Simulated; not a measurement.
## One crystal, many levels of theory: HfS2/HfS2/HfS2 (1T multilayer)

What gap does each level of theory give for HfS2/HfS2/HfS2 (1T multilayer), and in what time?

Main program and level: unnamed code; density functionals, hybrids and G0W0, plane waves, PAW.

## (1) The structure

The cell holds 9 atoms: 3 Hf and 6 S. Its edges and angles: a = 3.614 Å, b = 3.614 Å, c = 52.100 Å, α = 90.0°, β = 90.0°, γ = 120.0°. Regions: layer 1 (HfS2), 3 atoms (1 Hf and 2 S); layer 2 (HfS2), 3 atoms (1 Hf and 2 S); layer 3 (HfS2), 3 atoms (1 Hf and 2 S). Vacuum lies along c.

The structure was relaxed with PBE-D3(BJ). At the settings of the band run the largest force is still 0.09 eV/Å. The runs that relaxed it are not among those shown. Spin-orbit coupling is left out unless a step names it. The Coulomb interaction is cut off across the vacuum.

The logs state that the PAW files were generated under PBE.

## (2) PBE on the 6×6×1 mesh

Levels along a band path and on the mesh show where this functional puts the band edges.

This step: DFT, PBE, plane waves, PAW; PAW set soft_1.

Input file input.yaml:

```yaml
crystal:
  lattice:
    - [3.6143115939, 0.0, 0.0]
    - [-1.8071557969, 3.1300856575, 0.0]
    - [0.0, 0.0, 52.1]
  atoms:
    - { symbol: Hf, position: [0.0, 0.0, 0.3890936916] }
    - { symbol: S, position: [0.3333333333, 0.6666666667, 0.4169792864] }
    - { symbol: S, position: [0.6666666667, 0.3333333333, 0.3611506974] }
    - { symbol: Hf, position: [0.0, 0.0, 0.5] }
    - { symbol: S, position: [0.3333333333, 0.6666666667, 0.5278709897] }
    - { symbol: S, position: [0.6666666667, 0.3333333333, 0.4721290103] }
    - { symbol: Hf, position: [0.0, 0.0, 0.6109063084] }
    - { symbol: S, position: [0.3333333333, 0.6666666667, 0.6388493026] }
    - { symbol: S, position: [0.6666666667, 0.3333333333, 0.5830207136] }
  periodic: [true, true, false]
kpoints:
  mp_grid: { grid: [6, 6, 1] }
  band_path:
    path:
      - [0, 0, 0]
      - [0.5, 0, 0]
      - [0.3333333333333, 0.3333333333333, 0]
      - [0, 0, 0]
    npoints: 10
hamiltonian:
  xc: pbe
  pseudopotentials: { kind: paw, paw: { folder: soft_1 } }
scf:
  occupations: { method: fermi_dirac, width: 0.02 }
  n_extra_bands: 7
output:
  eigenvalues: true
  forces: true
  stress: true
  write_density: true
  write_potential: true
  elf: true
  volumetric_format: npy
```

Launch:

```sh
$ dft run input.yaml --threads 3 --pin off --max-ram 92160MiB --backend cuda --events-out ev --progress --plain --runs-dir out --devices 1 --max-vram 13GiB
```

Numbers of over 12 decimals in the logs are rounded to 6 here.

The program printed:

```text
scf.n_extra_bands = 7 over 57 filled bands (N_el = 114.0): the run solves 64 bands
GPUs: using 1 of 1 available (devices: 1).
Engine: dft, x86_64-unknown-linux-gnu
Pseudopotentials: kind: paw
Pseudopotential: Hf, paw, valence charge 26, recommended cutoff 420 eV (normal), soft_1/Hf.paw
Pseudopotential: S, paw, valence charge 6, recommended cutoff 420 eV (normal), soft_1/S.paw
Functional definition: PBE
  parameter kappa = 0.804
  parameter beta = 0.066725
  exchange = pbe_x(kappa = kappa, mu = beta*pi^2/3)
  correlation = pbe_c(beta = beta)
device memory: the entry about to start is reckoned to put 6.3 GiB on a device that reports 40.6 GiB free (of which the cap on the GPU budget leaves the run 13.0 GiB)
GPU FFT provider: cuFFT
GPU libraries: cuBLAS 13.8.2, cuFFT 12.4.0, cuSOLVER 12.3.4
Crystal: 9 atoms, lattice volume = 589.413 Å³
Basis set: ecut = 420 eV, 11395 PW (Γ), exchange–correlation on 50×50×720 points (8 copies of the dense FFT grid, shifted against one another)
Bands: 64, of which v1, the nominal top of the filled ones, is band 57 counted from 1 (56 counted from 0)
Symmetry: 12 space group operations
Space group: P-3m1 (ITA 164), of the structure as read, at distance tolerance 8.4e-5 Å
k-points: 7 of 36
Non-local potential: Hf, projectors of the file, l = 0: 3, l = 1: 2, l = 2: 2, l = 3: 3
Non-local potential: S, projectors of the file, l = 0: 2, l = 1: 2, l = 2: 1
PAW form: soft (Blöchl's): semilocal exchange-correlation on the pseudo side does not see the compensation charge
PAW one-centre angular grid: Hf, 590 points (default); XC on 64 Gauss nodes
PAW one-centre angular grid: S, 110 points (default); XC on 64 Gauss nodes
Initial density: superposition of atomic densities (neutral atoms: chi_scale 0, normalization atom)
Initial wavefunctions: pseudopotential atomic-orbital guess
GPU buffer pool allocated for 225000 grid points (all kernels)
GPU transforms: local potential and band sums: pruned to the plane-wave sphere, on 25×25×360
Functional: x = pbe(κ = 0.804, μ = 0.219515), c = pbe(β = 0.066725)
SCF iter   1: F=—  HF=-52595.594135 eV  |F-HF|=—  |Δ(HF+E_count)|=         —  Δρ=3.09e-2  dr2=8.92e0  ethr=3.10e-3  ⟨swp⟩=15.6  Hψ=2920  notcnv=0
preconditioner: auto → Resta (q_TF=auto, 2.075 Å⁻¹)  ε∞=2.8  [insulator: Δε(μ)=2.066 eV  Ē_g=10.714 eV  σ=0.020 eV  W_gap=1.00  n_scr=88 (ndim 8)  ℏωp=14.5 eV  f_vac=0.657  D(μ)=0.00/eV (n_scr^D=0)  ε∞_Penn≈2.8  vacuum switching on, ρ_ref=8.3e-3 e/Å³]
SCF iter   2: F=—  HF=-52593.139538 eV  |F-HF|=—  |Δ(HF+E_count)|=    2.45e0  Δρ=1.21e-2  dr2=9.24e-1  ethr=3.10e-3  ⟨swp⟩=4.9  Hψ=1274  notcnv=0  defer=8
SCF iter   3: F=—  HF=-52592.985022 eV  |F-HF|=—  |Δ(HF+E_count)|=   1.55e-1  Δρ=5.91e-3  dr2=1.67e-1  ethr=8.10e-4  ⟨swp⟩=2.7  Hψ=905  notcnv=0  defer=8
SCF iter   4: F=—  HF=-52592.985386 eV  |F-HF|=—  |Δ(HF+E_count)|=   3.64e-4  Δρ=2.54e-3  dr2=2.48e-2  ethr=1.46e-4  ⟨swp⟩=3.9  Hψ=1123  notcnv=0  defer=8
SCF iter   5: F=—  HF=-52592.989242 eV  |F-HF|=—  |Δ(HF+E_count)|=   3.86e-3  Δρ=4.42e-4  dr2=2.38e-3  ethr=2.18e-5  ⟨swp⟩=3.4  Hψ=1151  notcnv=0  defer=8
SCF iter   6: F=—  HF=-52592.988246 eV  |F-HF|=—  |Δ(HF+E_count)|=   9.96e-4  Δρ=2.10e-4  dr2=1.14e-3  ethr=2.09e-6  ⟨swp⟩=3.1  Hψ=980  notcnv=0  defer=8
SCF iter   7: F=—  HF=-52592.988353 eV  |F-HF|=—  |Δ(HF+E_count)|=   1.07e-4  Δρ=1.07e-4  dr2=1.00e-4  ethr=9.97e-7  ⟨swp⟩=2.9  Hψ=795  notcnv=0  defer=8
SCF iter   8: F=—  HF=-52592.988204 eV  |F-HF|=—  |Δ(HF+E_count)|=   1.49e-4  Δρ=4.02e-5  dr2=1.20e-5  ethr=8.81e-8  ⟨swp⟩=3.3  Hψ=1000  notcnv=0  defer=8
SCF iter   9: F=—  HF=-52592.988992 eV  |F-HF|=—  |Δ(HF+E_count)|=   7.88e-4  Δρ=1.38e-5  dr2=9.71e-7  ethr=1.05e-8  ⟨swp⟩=2.9  Hψ=954  notcnv=0  defer=8
SCF iter  10: F=-52592.988992 eV  HF=-52592.988992 eV  |F-HF|=2.94e-8  |Δ(HF+E_count)|=   3.30e-8  Δρ=3.20e-6  dr2=8.12e-8  ethr=8.77e-11  ⟨swp⟩=29.4  Hψ=6626  notcnv=0
SCF 1 converged in 10 iterations: F = -52592.988992 eV  dr2 = 8.12e-8
[...]
device memory: the entry about to start is reckoned to put 4.6 GiB on a device that reports 40.6 GiB free (of which the cap on the GPU budget leaves the run 13.0 GiB)
NSCF: frozen V_eff on 31 k-points
WARN: The output density's exchange-correlation potential varies sharply where the density is thin. Do not read a vacuum level from v_tot or v_xc, or from such a field of the output density. On a cell that repeats whose density bears no net charge and no dipole along the vacuum's axis use v_es (v_loc + v_h of the components); under efield.dipole_correction with no amplitude use v_es + v_field, which holds any externa [...]
SCF converged after 10 iterations
Free energy (F): -52592.988992 eV
Harris-Foulkes:  -52592.988992 eV  (|F-HF|=2.94e-8)
Internal energy: -52592.988992 eV  (E = F + TS)
E sigma→0 (E₀):  -52592.988992 eV
Fermi energy:    -5.764852 eV
--- Per-component energies (eV) ---
  E_band       = -2371.308142
  E_kinetic    = 1849.938630
  E_local      = -804723.148208  (includes V_loc(G=0)·N_el)
  E_nonlocal   = 390.286014
  E_hartree    = 400803.986103
  E_xc         = -1332.278386
  E_vxc        = -1259.464664  (∫ρ·V_xc dr)
  E_paw        = -26744.594202  (= ΣΔE_a)
  E_vpaw       = -236.810625  (= ΣTr[D̂ρ^β])
  E_aug_tail   = 0.000246  (compensation charges beyond the density's cutoff)
  E_ewald      = 377162.820811
  E_smearing   = -0.000000  (= −TS)
  E_closure    = -0.000000  (closes the sum)
  Σ components = -52592.988992   (vs F -52592.988992, Δ=0.00e0)
--- Forces (eV/Å), atoms counted from 1 ---
  atom   1  Hf     0.00000000    -0.00000000    -0.07739255
  atom   2  S      0.00000000    -0.00000000    -0.02732632
  atom   3  S     -0.00000000     0.00000000    -0.08928786
  atom   4  Hf     0.00000000     0.00000000     0.00000000
  atom   5  S      0.00000000    -0.00000000    -0.01108816
  atom   6  S     -0.00000000     0.00000000     0.01108816
  atom   7  Hf    -0.00000000     0.00000000     0.07739255
  atom   8  S      0.00000000    -0.00000000     0.08928786
  atom   9  S      0.00000000     0.00000000     0.02732632
  max |Σ_I F_I| component: 9.25e-18 eV/Å
--- 2D stress c σ (N/m, compression-positive) ---
        4.122741       0.000000       0.000000
        0.000000       4.122741       0.000000
        0.000000       0.000000       0.000000
  P = ½ c Tr σ = 4.1227 N/m
--- Band table (eV; the first three rows and the last of 7) ---
  k-point 0: bands = [... 53 lower, -6.3597, -6.3597, -6.3129, -6.3129, -4.3225, -4.3225, -4.2941, -4.2941, ... 3 higher]
  k-point 1: bands = [... 53 lower, -6.9480, -6.8798, -6.8018, -6.4322, -4.4610, -4.4348, -4.4251, -3.5345, ... 3 higher]
  k-point 2: bands = [... 53 lower, -7.4012, -7.3190, -7.2812, -6.9541, -5.0075, -4.9533, -4.9113, -2.6381, ... 3 higher]
  k-point 6: bands = [... 53 lower, -8.1806, -8.1199, -8.1199, -7.9681, -3.6189, -3.5289, -3.4633, -2.8993, ... 3 higher]
```

Run time: 7.7 s. Hardware: 1 × NVIDIA H100 80GB HBM3 (shared by 6 runs) with 3 threads of AMD EPYC 7R13 (Zen 3), shared host; peak memory 1.2 GiB.

In the SCF lines HF is the Harris–Foulkes energy and dr2 the Hartree energy of the density residual, in eV; the loop may stop once dr2 is under the threshold and the program's other checks hold. Hψ counts applications of the Hamiltonian.

Numbers from this step:

| Property | Result |
| --- | --- |
| filled bands | 57 |
| gap | 1.103 eV |
| valence top at | Γ |
| conduction bottom at | M |
| least direct gap | 1.915 eV |
| cell height | 52.10 Å |
| thickness between outer atoms | 14.47 Å |
| ionisation potential (top face) | 6.313 eV |
| electron affinity (top face) | 5.210 eV |

Over mesh and path the gap is 1.103 eV, from k = Γ to k = (0.500, 0.000, 0.000). The least direct gap found is 1.915 eV, at k = (0.250, 0.000, 0.000). The program's warnings for this run: xc potential rough in thin density.

## (3) PBE+SOC on the 6×6×1 mesh

This run has two-component orbitals with spin-orbit coupling.

This step: DFT, PBE with spin-orbit coupling, plane waves, PAW; PAW set soft_1.

Changes to input.yaml since step 2:

```diff
@@ -20,13 +20,16 @@
     path:
-      - [0, 0, 0]
-      - [0.5, 0, 0]
-      - [0.3333333333333, 0.3333333333333, 0]
-      - [0, 0, 0]
-    npoints: 10
+      - [0.0, 0.0, 0.0]
+      - [0.5, 0.0, 0.0]
+      - [0.3333333333, 0.3333333333, 0.0]
+      - [0.25, 0.0, 0.0]
+    npoints: 1
 hamiltonian:
   xc: pbe
-  pseudopotentials: { kind: paw, paw: { folder: soft_1 } }
+  pseudopotentials: { kind: paw_fr, paw: { folder: soft_1 } }
 scf:
   occupations: { method: fermi_dirac, width: 0.02 }
-  n_extra_bands: 7
+  n_extra_bands: 14
+magnetization:
+  noncollinear: true
+  spin_orbit: true
 output:
@@ -35,5 +38 @@
   stress: true
-  write_density: true
-  write_potential: true
-  elf: true
-  volumetric_format: npy
```

The program printed:

```text
[...]
GPUs: using 1 of 1 available (devices: 1).
[...]
non-collinear run that drives no moment, with spin-orbit: no starting moment large enough to seed its density (crystal.atoms[].spin), no starting occupations that ask for one, no magnetisation constraint and no magnetic field, so the semilocal B_xc is pinned to zero
[...]
GPU FFT provider: cuFFT
GPU libraries: cuBLAS 13.8.2, cuFFT 12.4.0, cuSOLVER 12.3.4
Crystal: 9 atoms, lattice volume = 589.413 Å³
Basis set: ecut = 420 eV, 11395 PW (Γ), exchange–correlation on 50×50×720 points (8 copies of the dense FFT grid, shifted against one another)
Bands: 128, of which v1, the nominal top of the filled ones, is band 114 counted from 1 (113 counted from 0)
Symmetry: 12 space group operations + 12 with time reversal
[...]
k-points: 7 of 36
[...]
atom   5  S      0.00000000    -0.00000000    -0.02377631
  atom   6  S     -0.00000000     0.00000000     0.02377631
  atom   7  Hf    -0.00000000     0.00000000     0.07721188
  atom   8  S      0.00000000    -0.00000000     0.07663730
  atom   9  S     -0.00000000     0.00000000     0.03984711
  max |Σ_I F_I| component: 1.39e-17 eV/Å
--- 2D stress c σ (N/m, compression-positive) ---
        3.835830       0.000000       0.000000
        0.000000       3.835830       0.000000
        0.000000       0.000000       0.000000
  P = ½ c Tr σ = 3.8358 N/m
--- Band table (eV; the first three rows and the last of 7) ---
  k-point 0: bands = [... 110 lower, -6.2921, -6.2921, -6.2437, -6.2437, -4.3341, -4.3341, -4.3128, -4.3128, ... 10 higher]
  k-point 1: bands = [... 110 lower, -6.7737, -6.7737, -6.4247, -6.4247, -4.4574, -4.4574, -4.4324, -4.4324, ... 10 higher]
  k-point 2: bands = [... 110 lower, -7.2378, -7.2378, -6.9348, -6.9348, -5.0008, -5.0008, -4.9467, -4.9467, ... 10 higher]
  k-point 6: bands = [... 110 lower, -8.1110, -8.1110, -7.9489, -7.9489, -3.6206, -3.6206, -3.5337, -3.5337, ... 10 higher]
[key lines of the parts left out:]
SCF converged after 11 iterations
Magnetization: |M| = 0.0000 μB,  M = (+0.0000, +0.0000, +0.0000) μB
Free energy (F): -52648.953912 eV
Fermi energy:    -5.734191 eV
```

The job ended after 9.5 s (1 × NVIDIA H100 80GB HBM3 (shared by 6 runs) with 3 threads; peak memory 1.3 GiB).

Numbers from this step:

- gap: 1.040 eV
- valence top at: Γ
- conduction bottom at: M
- least direct gap: 1.910 eV
- cell height: 52.10 Å
- thickness between outer atoms: 14.47 Å
- ionisation potential (top face): 6.244 eV
- electron affinity (top face): 5.204 eV

Over mesh and listed points the gap is 1.040 eV, from k = Γ to k = (0.500, 0.000, 0.000). The least direct gap found is 1.910 eV, at k = Γ. PBE+SOC against PBE: 1.040 − 1.103 = −0.063 eV, with the same mesh, set of files (read in its fully relativistic form for the spin-orbit run) and cutoff, and both edges at the same k points. The spin-orbit run sees mesh and listed points alone, so its gap is an upper bound: the coupling can move an edge off these points, and the change over the zone, its sign included where it is small, is not known.

## (4) HSE06 on the 6×6×1 mesh

HSE06 mixes in a quarter of exact exchange at short range.

This step: DFT, HSE06, plane waves, PAW; PAW set soft_1.

Changes to input.yaml since step 3:

```diff
@@ -26,13 +26,8 @@
 hamiltonian:
-  xc: pbe
-  pseudopotentials: { kind: paw_fr, paw: { folder: soft_1 } }
+  xc: hse06
+  pseudopotentials: { kind: paw, paw: { folder: soft_1 } }
 scf:
-  occupations: { method: fermi_dirac, width: 0.02 }
-  n_extra_bands: 14
-magnetization:
-  noncollinear: true
-  spin_orbit: true
+  occupations: { method: fixed }
+  n_extra_bands: 7
 output:
   eigenvalues: true
-  forces: true
-  stress: true
```

The program printed:

```text
[...]
GPUs: using 1 of 1 available (devices: 1).
[...]
davidson cushion auto → on  (no smearing: the cushion is to keep the highest requested band from converging to the state above it; pin scf.eigensolver.cushion to override)
[...]
GPU FFT provider: cuFFT
GPU libraries: cuBLAS 13.8.2, cuFFT 12.4.0, cuSOLVER 12.3.4
Crystal: 9 atoms, lattice volume = 589.413 Å³
Basis set: ecut = 420 eV, 11395 PW (Γ)
[...]
k-point 0: bands = [... 53 lower, -7.0073, -7.0073, -6.9564, -6.9564, -4.0131, -4.0131, -3.9818, -3.9818, ... 3 higher]
  k-point 1: bands = [... 53 lower, -7.6185, -7.5428, -7.4821, -7.0774, -4.1929, -4.1589, -4.1450, -3.1726, ... 3 higher]
  k-point 2: bands = [... 53 lower, -8.1628, -8.0718, -8.0167, -7.6632, -4.7899, -4.7403, -4.7028, -2.1616, ... 3 higher]
  k-point 6: bands = [... 53 lower, -9.0659, -8.9494, -8.9494, -8.8411, -3.2564, -3.1445, -3.0611, -2.4709, ... 3 higher]
  the weakly bound empty levels are not read free of the cell's end (exact_exchange)
[key lines of the parts left out:]
Free energy (F): -52597.935911 eV
Fermi energy:    -6.956404 eV
```

Wall time 53 s (1 × NVIDIA H100 80GB HBM3 (shared by 6 runs) with 3 threads); peak memory 1.9 GiB; 76 s of CPU time.

Numbers from this step:

```yaml
gap: 1.933 eV
valence_top_at: Γ
conduction_bottom_at: M
least_direct_gap: 2.833 eV
ionisation_potential_top_face: 6.956 eV
electron_affinity_top_face: 5.023 eV
exact_exchange_fraction: 0.25
```

Over mesh and listed points the gap is 1.933 eV, from k = Γ to k = (0.500, 0.000, 0.000). The least direct gap found is 2.833 eV, at k = (0.250, 0.000, 0.000). HSE06 against PBE: 1.933 − 1.103 = +0.830 eV, with the same mesh, files and cutoff, and both edges at the same k points.

(Continued in part 2 of 2.)

[Paths, hosts, dates, memory and timing lines, banners, echoed tables and standing remarks are left out of the program output.]

[Logs are printed without paths, hosts, clocks, repeated set-up lines and the standing remarks that a program may print on its own settings, such as how far it seeks lower states.]

[Runs of the session that timed out or met a known fault of the program may be left out.]

[Cells called generated may have been cut or substituted from an entry of the Crystallography Open Database or the Materials Project.]

[Hosts, paths, dates, database ids (printed as entryN), source tags and the programs' standing remarks are cut or masked in the printed files.]
